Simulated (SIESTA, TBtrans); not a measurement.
# Transport through 1 layer of Al in Ir(111), on the host's in-plane sites, first of a series

How does the conductance change along a series of junctions, the first being 1 layer of Al in Ir(111), on the host's in-plane sites? The current runs along the third cell vector; the first and last atoms are layers of the leads.

Calculated with SIESTA 5.4.2 and TBtrans 5.4.2; PBE, numerical atomic orbitals (DZP), PseudoDojo norm-conserving files converted to PSML; Green functions with half-infinite leads, in the first sound run; inputs show where later runs differ.

## 1. Set-up

The cell holds 15 atoms: 14 Ir and 1 Al. Its edges and angles: a = 2.737 Å, b = 2.737 Å, c = 33.823 Å, α = 90.0°, β = 90.0°, γ = 60.0°. Regions: left electrode layer, 3 atoms (3 Ir); scattering region, 9 atoms (8 Ir and 1 Al); right electrode layer, 3 atoms (3 Ir). The structure's axis is c.

As a file:

```xyz
15
Lattice="2.7365 0.0000 0.0000 1.3683 2.3699 0.0000 0.0000 0.0000 33.8228" Properties=species:S:1:pos:R:3 pbc="T T T"
Ir    0.0000    0.0000    1.1172
Ir    1.3683    0.7900    3.3515
Ir    2.7365    1.5799    5.5859
Ir    0.0000    0.0000    7.8202
Ir    1.3683    0.7900   10.0546
Ir    2.7365    1.5799   12.2889
Al    0.0000    0.0000   14.6770
Ir    1.3683    0.7900   17.0652
Ir    2.7365    1.5799   19.2995
Ir    0.0000    0.0000   21.5339
Ir    1.3683    0.7900   23.7682
Ir    2.7365    1.5799   26.0025
Ir    0.0000    0.0000   28.2369
Ir    1.3683    0.7900   30.4712
Ir    2.7365    1.5799   32.7056
```

## 2. Bulk run of the lead

The half-infinite leads enter through self-energies, which come from the Hamiltonian of one bulk principal layer. This run also gives the lead's Fermi level, to which the junction is matched.

Contents of ELEC.fdf:

```
SystemLabel ELEC
NumberOfAtoms 3
NumberOfSpecies 2
%block ChemicalSpeciesLabel
  1 77 Ir
  2 13 Al
%endblock ChemicalSpeciesLabel
LatticeConstant 1.0 Ang
%block LatticeVectors
  2.736503 0.000000 0.000000
  1.368252 2.369881 0.000000
  0.000000 0.000000 6.703037
%endblock LatticeVectors
AtomicCoordinatesFormat Ang
%block AtomicCoordinatesAndAtomicSpecies
  0.000000 0.000000 1.117173 1
  1.368252 0.789960 3.351518 1
  2.736503 1.579921 5.585864 1
%endblock AtomicCoordinatesAndAtomicSpecies
XC.Functional GGA
XC.Authors PBE
PAO.BasisSize DZP
PAO.EnergyShift 0.01 Ry
PAO.SplitNorm 0.15
Mesh.Cutoff 300 Ry
ElectronicTemperature 300 K
Spin non-polarized
MaxSCFIterations 200
SCF.MustConverge true
SCF.DM.Tolerance 0.0001
SCF.H.Tolerance 0.001 eV
SCF.Mixer.Method Pulay
SCF.Mixer.Weight 0.05
SCF.Mixer.History 10
WriteMullikenPop 1
%block kgrid.MonkhorstPack
  10 0 0 0.0
  0 10 0 0.0
  0 0 14 0.0
%endblock kgrid.MonkhorstPack
Diag.ParallelOverK true
TS.HS.Save true
TS.DE.Save true
```

Run with:

```bash
OMP_NUM_THREADS=1 mpirun -n 4 siesta ELEC.fdf > s0.lead.out
```

What it wrote:

```text
[set-up: chosen lines alone; mixer, timer, moment and ruler lines and repeats of a warning are left out throughout]
                           *  WELCOME TO SIESTA  *
reinit: Reading from file ELEC.fdf
reinit: System Label: ELEC
Semicore shell(s) with  8 electrons included in the valence for Ir
%block PAO.Basis                 # Define Basis set
# WARNING: This information might be incomplete!
Ir                    5                    # Species label, number of l-shells
 n=5   0   1                         # n, l, Nzeta
   2.552
   1.000
 n=6   0   2                         # n, l, Nzeta
   5.960      4.325
   1.000      1.000
 n=5   1   1                         # n, l, Nzeta
   3.009
   1.000
 n=6   1   1                         # n, l, Nzeta
   5.960
   1.000
 n=5   2   2                         # n, l, Nzeta
   4.830      3.273
   1.000      1.000
Al                    2                    # Species label, number of l-shells
 n=3   0   2                         # n, l, Nzeta
   6.130      4.449
   1.000      1.000
 n=3   1   2 P   1                   # n, l, Nzeta, Polarization, NzetaPol
   7.969      5.883
   1.000      1.000
%endblock PAO.Basis
siesta: System type = bulk
initatomlists: Number of atoms, orbitals, and projectors:      3    57    96
redata: Spin configuration                          = none
redata: Mesh Cutoff                                 =   300.0000 Ry
redata: Max. number of SCF Iter                     =      200
Total number of electrons:    51.000000
siesta: k-grid: Number of k-points = 760
Attempting to read DM from file... Failed...
InitMesh: MESH = 30 x 30 x 72 = 64800
InitMesh: Mesh cutoff (required, used) =   300.000   318.877 Ry
[...]
iscf     Eharris(eV)        E_KS(eV)     FreeEng(eV)     dDmax    Ef(eV) dHmax(eV)
   scf:    1    -9450.890556    -9392.293867    -9392.298752  1.847895  0.755101  8.622790
   scf:    2    -9394.086833    -9393.201112    -9393.206111  0.062303  0.562540  7.822397
   scf:    3    -9399.392249    -9397.331845    -9397.338547  0.584366 -1.341195  0.091643
   scf:    4    -9397.335403    -9397.334639    -9397.341278  0.014755 -1.286039  0.225988
   scf:    5    -9397.340208    -9397.337570    -9397.344208  0.020800 -1.313720  0.012367
   scf:    6    -9397.337230    -9397.337438    -9397.344041  0.002280 -1.304071  0.050245
   scf:    7    -9397.337673    -9397.337591    -9397.344213  0.003571 -1.316808  0.007224
   scf:    8    -9397.337596    -9397.337593    -9397.344212  0.000196 -1.317236  0.006413
   scf:    9    -9397.337593    -9397.337593    -9397.344214  0.000697 -1.319376  0.000790
mix: Pulay -- inversion failed, > SVD [rank/size] 4 / 8
   scf:   10    -9397.337593    -9397.337593    -9397.344214  0.000107 -1.318980  0.002190
   scf:   11    -9397.337593    -9397.337593    -9397.344214  0.000058 -1.319153  0.001757
   scf:   12    -9397.337593    -9397.337593    -9397.344214  0.000137 -1.319542  0.000893
   scf:   13    -9397.337592    -9397.337593    -9397.344214  0.000099 -1.319856  0.000010
SCF Convergence by DM+H criterion
max |DM_out - DM_in|         :     0.0000986492
max |H_out - H_in|      (eV) :     0.0000102170
SCF cycle converged after 13 iterations
[...]
siesta: E_KS(eV) =            -9397.3376
[...]
Max    0.000011    constrained
[...]
siesta: Final energy (eV):
siesta:  Band Struct. =   -1629.778564
siesta:       Kinetic =    2622.055575
siesta:       Hartree =    1211.945550
siesta:         Edftu =       0.000000
siesta:       Eso     =       0.000000
siesta:    Ext. field =       0.000000
siesta:         Exch. =   -1671.471693
siesta:         Corr. =    -111.625447
siesta:     Bulk bias =       0.000000
siesta:   Exch.-corr. =   -1783.097141
siesta:  Ion-electron =   -5404.592903
siesta:       Ion-ion =   -6043.648674
siesta:       Ekinion =       0.000000
siesta: D3 dispersion =       0.000000
siesta:         Total =   -9397.337593
siesta:         Fermi =      -1.319856
[...]
WARNING: BASIS_ENTHALPY and BASIS_HARRIS_ENTHALPY files are deprecated. They will be removed in future releases.
[...]
Mulliken Atomic Populations:
Atom #   charge [q] valence [e]  Species
     1     0.000000   17.000000  Ir
     2    -0.000000   17.000000  Ir
     3     0.000000   17.000000  Ir
--------------------
 Total     0.000000
[...]
Job completed
Job completed
```

Wall time 16 s (4 MPI ranks of Arm Neoverse V1, shared host); peak memory 0.68 GiB.

This step gave:

```yaml
free_energy: -9397.3442 eV
fermi_energy: -1.320 eV
orbitals: 57
largest_coupling_past_the_next_principal_layer: 0 eV
```

SIESTA lists orbital radii in bohr. The longest on the lead's atoms, 5.96 bohr, is 3.15 Å, so two such orbitals overlap up to 6.31 Å; the nearest atoms of layers two apart are 9.08 Å apart. The projectors of the pseudopotentials let the Hamiltonian reach a little farther than the overlap.

The open system couples each principal layer to its neighbours alone. The stored Hamiltonian has no element past the next layer.

## 3. The junction at zero bias, 15 atoms, case layers 1

This step: PBE, numerical atomic orbitals (DZP), PseudoDojo norm-conserving files converted to PSML; periodic run of the junction (SIESTA 5.4.2).

The junction runs as a periodic cell, and its Hamiltonian is saved for the transmission.

Contents of DEV.fdf:

```
SystemLabel DEV
NumberOfAtoms 15
NumberOfSpecies 2
%block ChemicalSpeciesLabel
  1 77 Ir
  2 13 Al
%endblock ChemicalSpeciesLabel
LatticeConstant 1.0 Ang
%block LatticeVectors
  2.736503 0.000000 0.000000
  1.368252 2.369881 0.000000
  0.000000 0.000000 33.822756
%endblock LatticeVectors
AtomicCoordinatesFormat Ang
%block AtomicCoordinatesAndAtomicSpecies
  0.000000 0.000000 1.117173 1
  1.368252 0.789960 3.351518 1
  2.736503 1.579921 5.585864 1
  0.000000 0.000000 7.820209 1
  1.368252 0.789960 10.054555 1
  2.736503 1.579921 12.288900 1
  0.000000 0.000000 14.677032 2
  1.368252 0.789960 17.065164 1
  2.736503 1.579921 19.299510 1
  0.000000 0.000000 21.533855 1
  1.368252 0.789960 23.768201 1
  2.736503 1.579921 26.002546 1
  0.000000 0.000000 28.236892 1
  1.368252 0.789960 30.471237 1
  2.736503 1.579921 32.705583 1
%endblock AtomicCoordinatesAndAtomicSpecies
XC.Functional GGA
XC.Authors PBE
PAO.BasisSize DZP
PAO.EnergyShift 0.01 Ry
PAO.SplitNorm 0.15
Mesh.Cutoff 300 Ry
ElectronicTemperature 300 K
Spin non-polarized
MaxSCFIterations 200
SCF.MustConverge true
SCF.DM.Tolerance 0.0001
SCF.H.Tolerance 0.001 eV
SCF.Mixer.Method Pulay
SCF.Mixer.Weight 0.05
SCF.Mixer.History 10
WriteMullikenPop 1
%block kgrid.MonkhorstPack
  10 0 0 0.0
  0 10 0 0.0
  0 0 2 0.0
%endblock kgrid.MonkhorstPack
%block TS.Elecs
  Left
  Right
%endblock TS.Elecs
%block TS.Elec.Left
  HS ELEC.TSHS
  DM-init bulk
  chemical-potential Left
  semi-inf-direction -A3
  electrode-position 1
  bulk true
  Eta 0.0001 eV
  Out-of-core true
  tbt.Out-of-core false
%endblock TS.Elec.Left
%block TS.Elec.Right
  HS ELEC.TSHS
  DM-init bulk
  chemical-potential Right
  semi-inf-direction +A3
  electrode-position end -1
  bulk true
  Eta 0.0001 eV
  Out-of-core true
  tbt.Out-of-core false
%endblock TS.Elec.Right
%block TS.ChemPots
  Left
  Right
%endblock TS.ChemPots
%block TS.ChemPot.Left
  mu V/2
  contour.eq
    begin
      C-Left
      T-Left
    end
%endblock TS.ChemPot.Left
%block TS.Contour.C-Left
  part circle
  from -120.0 eV + V/2 to -10 kT + V/2
  points 40
  method g-legendre
%endblock TS.Contour.C-Left
%block TS.Contour.T-Left
  part tail
  from prev to inf
  points 10
  method g-fermi
%endblock TS.Contour.T-Left
%block TS.ChemPot.Right
  mu -V/2
  contour.eq
    begin
      C-Right
      T-Right
    end
%endblock TS.ChemPot.Right
%block TS.Contour.C-Right
  part circle
  from -120.0 eV - V/2 to -10 kT - V/2
  points 40
  method g-legendre
%endblock TS.Contour.C-Right
%block TS.Contour.T-Right
  part tail
  from prev to inf
  points 10
  method g-fermi
%endblock TS.Contour.T-Right
TS.Elecs.Neglect.Principal true
TS.Contours.Eq.Pole 2.5 eV
%block TS.Contours.nEq
  neq
%endblock TS.Contours.nEq
%block TS.Contour.nEq.neq
  part line
  from -|V|/2 - 5 kT to |V|/2 + 5 kT
  delta 0.02 eV
  method mid-rule
%endblock TS.Contour.nEq.neq
Diag.ParallelOverK true
SaveElectrostaticPotential true
DM.UseSaveDM true
SolutionMethod diagon
TS.HS.Save true
```

Run with:

```bash
OMP_NUM_THREADS=1 mpirun -n 4 siesta DEV.fdf > s0.scf0.out
```

What it wrote:

```text
[set-up: chosen lines alone; mixer, timer, moment and ruler lines and repeats of a warning are left out throughout]
                           *  WELCOME TO SIESTA  *
reinit: Reading from file DEV.fdf
reinit: System Label: DEV
Semicore shell(s) with  8 electrons included in the valence for Ir
# WARNING: This information might be incomplete!
siesta: System type = bulk
initatomlists: Number of atoms, orbitals, and projectors:     15   279   466
redata: Spin configuration                          = none
redata: Mesh Cutoff                                 =   300.0000 Ry
redata: Max. number of SCF Iter                     =      200
Total number of electrons:   241.000000
siesta: k-grid: Number of k-points = 116
Attempting to read DM from file... Failed...
InitMesh: MESH = 30 x 30 x 360 = 324000
InitMesh: Mesh cutoff (required, used) =   300.000   313.104 Ry
[...]
iscf     Eharris(eV)        E_KS(eV)     FreeEng(eV)     dDmax    Ef(eV) dHmax(eV)
   scf:    1   -43459.549033   -43661.128680   -43661.153179  1.844135  0.482231176.851729
   scf:    2    21817.384807   -23227.242043   -23227.260175  2.014452  0.847435**********
   scf:    3   -42070.582669   -43779.002088   -43779.034088  2.123974  0.156306103.960678
   scf:    4   -43839.390100   -43881.031645   -43881.058279  0.319966  0.154057 39.976987
   scf:    5   -43909.279224   -43899.093076   -43899.120028  0.113400 -0.024983 19.631692
   scf:    6   -43913.555874   -43907.613673   -43907.635412  0.098946 -0.332389  9.794468
   scf:    7   -43903.664182   -43907.391979   -43907.414977  0.058921 -0.481239 20.083996
   scf:    8   -43914.442383   -43913.176106   -43913.198636  0.150886 -0.867978 13.909950
   scf:    9   -43919.367273   -43917.297297   -43917.320646  0.184067 -1.329504  3.196127
   scf:   10   -43917.618607   -43917.575926   -43917.599532  0.035728 -1.415146  2.997481
   scf:   11   -43917.819460   -43917.886631   -43917.911322  0.079072 -1.599510  3.436996
   scf:   12   -43917.959910   -43917.985918   -43918.010478  0.007252 -1.599705  0.600181
   scf:   13   -43917.989954   -43917.990111   -43918.014695  0.002471 -1.600797  0.310417
   scf:   14   -43917.992150   -43917.991624   -43918.016220  0.002419 -1.601602  0.432166
   scf:   15   -43917.996325   -43917.994589   -43918.019183  0.001463 -1.601609  0.117028
   scf:   16   -43918.002784   -43917.998933   -43918.023574  0.003442 -1.600724  0.079474
   scf:   17   -43918.000714   -43917.999917   -43918.024559  0.001175 -1.599194  0.090898
   scf:   18   -43918.000872   -43918.000501   -43918.025176  0.001676 -1.599086  0.081513
   scf:   19   -43918.000598   -43918.000569   -43918.025245  0.000243 -1.599269  0.035837
   scf:   20   -43918.000761   -43918.000670   -43918.025344  0.000526 -1.599330  0.022685
   scf:   21   -43918.001222   -43918.000966   -43918.025643  0.002886 -1.600114  0.016342
   scf:   22   -43918.000933   -43918.000958   -43918.025634  0.000231 -1.600115  0.024933
   scf:   23   -43918.001023   -43918.000994   -43918.025672  0.000812 -1.600272  0.007074
   scf:   24   -43918.001007   -43918.001000   -43918.025678  0.000118 -1.600230  0.005713
   scf:   25   -43918.001010   -43918.001005   -43918.025683  0.000128 -1.600186  0.003698
   scf:   26   -43918.001013   -43918.001009   -43918.025687  0.000212 -1.600174  0.003152
   scf:   27   -43918.001011   -43918.001011   -43918.025688  0.000119 -1.600189  0.002105
   scf:   28   -43918.001010   -43918.001010   -43918.025688  0.000036 -1.600236  0.000775
SCF Convergence by DM+H criterion
max |DM_out - DM_in|         :     0.0000360922
max |H_out - H_in|      (eV) :     0.0007749421
SCF cycle converged after 28 iterations
[...]
siesta: E_KS(eV) =           -43918.0010
[...]
Max    1.765420    constrained
[...]
siesta: Final energy (eV):
siesta:  Band Struct. =   -7683.457543
siesta:       Kinetic =   12259.402964
siesta:       Hartree =   14919.981011
siesta:         Edftu =       0.000000
siesta:       Eso     =       0.000000
siesta:    Ext. field =       0.000000
siesta:         Exch. =   -7825.417339
siesta:         Corr. =    -525.011176
siesta:     Bulk bias =       0.000000
siesta:   Exch.-corr. =   -8350.428514
siesta:  Ion-electron =  -43821.598441
siesta:       Ion-ion =  -18925.358030
siesta:       Ekinion =       0.000000
siesta: D3 dispersion =       0.000000
siesta:         Total =  -43918.001010
siesta:         Fermi =      -1.600236
siesta: Atomic forces (eV/Ang):
siesta:      1   -0.000001   -0.000001    0.010083
siesta:      2   -0.000003    0.000000    0.000939
siesta:      3    0.000002   -0.000001    0.019879
siesta:      4    0.000002    0.000001    0.106504
siesta:      5    0.000001    0.000005   -0.085884
siesta:      6   -0.000017   -0.000012    1.765420
siesta:      7   -0.000000   -0.000000    0.003099
siesta:      8    0.000018    0.000012   -1.756601
siesta:      9   -0.000002   -0.000003    0.087034
siesta:     10   -0.000002   -0.000001   -0.133217
siesta:     11   -0.000003    0.000002   -0.026485
siesta:     12    0.000004   -0.000001    0.025312
siesta:     13    0.000001    0.000000   -0.005551
siesta:     14   -0.000001    0.000002    0.026435
siesta:     15    0.000002   -0.000002   -0.042979
siesta: ----------------------------------------
siesta:    Tot   -0.000000    0.000000   -0.006012
[...]
WARNING: BASIS_ENTHALPY and BASIS_HARRIS_ENTHALPY files are deprecated. They will be removed in future releases.
[...]
Mulliken Atomic Populations:
Atom #   charge [q] valence [e]  Species
     1    -0.000241   17.000241  Ir
     2     0.000154   16.999846  Ir
     3    -0.000769   17.000769  Ir
     4    -0.000932   17.000932  Ir
     5    -0.054355   17.054355  Ir
     6     0.324214   16.675786  Ir
     7    -0.536488    3.536488  Al
     8     0.324297   16.675703  Ir
     9    -0.054520   17.054520  Ir
    10    -0.000913   17.000913  Ir
    11    -0.000684   17.000684  Ir
    12     0.000174   16.999826  Ir
    13    -0.000314   17.000314  Ir
    14     0.000148   16.999852  Ir
    15     0.000228   16.999772  Ir
--------------------
 Total    -0.000000
[...]
Job completed
Job completed
```

Elapsed: 1.8 min, on 4 MPI ranks; peak memory 1 GiB.

Numbers from this step:

```yaml
free_energy: -43918.0257 eV
fermi_energy: -1.600 eV
orbitals: 279
lead_step: -0.01192 eV
```

This run is periodic; the leads' self-energies come in only at the next step. Counted from each run's Fermi level, the end layer's on-site energies lie 0.012 eV from those of the bulk electrode, a small step on average. The largest force on an atom between the electrode layers is 1.8 eV/Å, so this geometry lies well off its minimum at this level.

(Continued in part 2 of 3.)

[Logs are printed without paths, hosts, clocks, repeated set-up lines and the standing remarks that a program may print on its own settings, such as how far it seeks lower states.]

[Hosts, paths, dates, database ids (printed as entryN), source tags and the programs' standing remarks are cut or masked in the printed files.]

[The hand estimate by Mott's formula is printed only where it lies within 25 % of the full integral.]
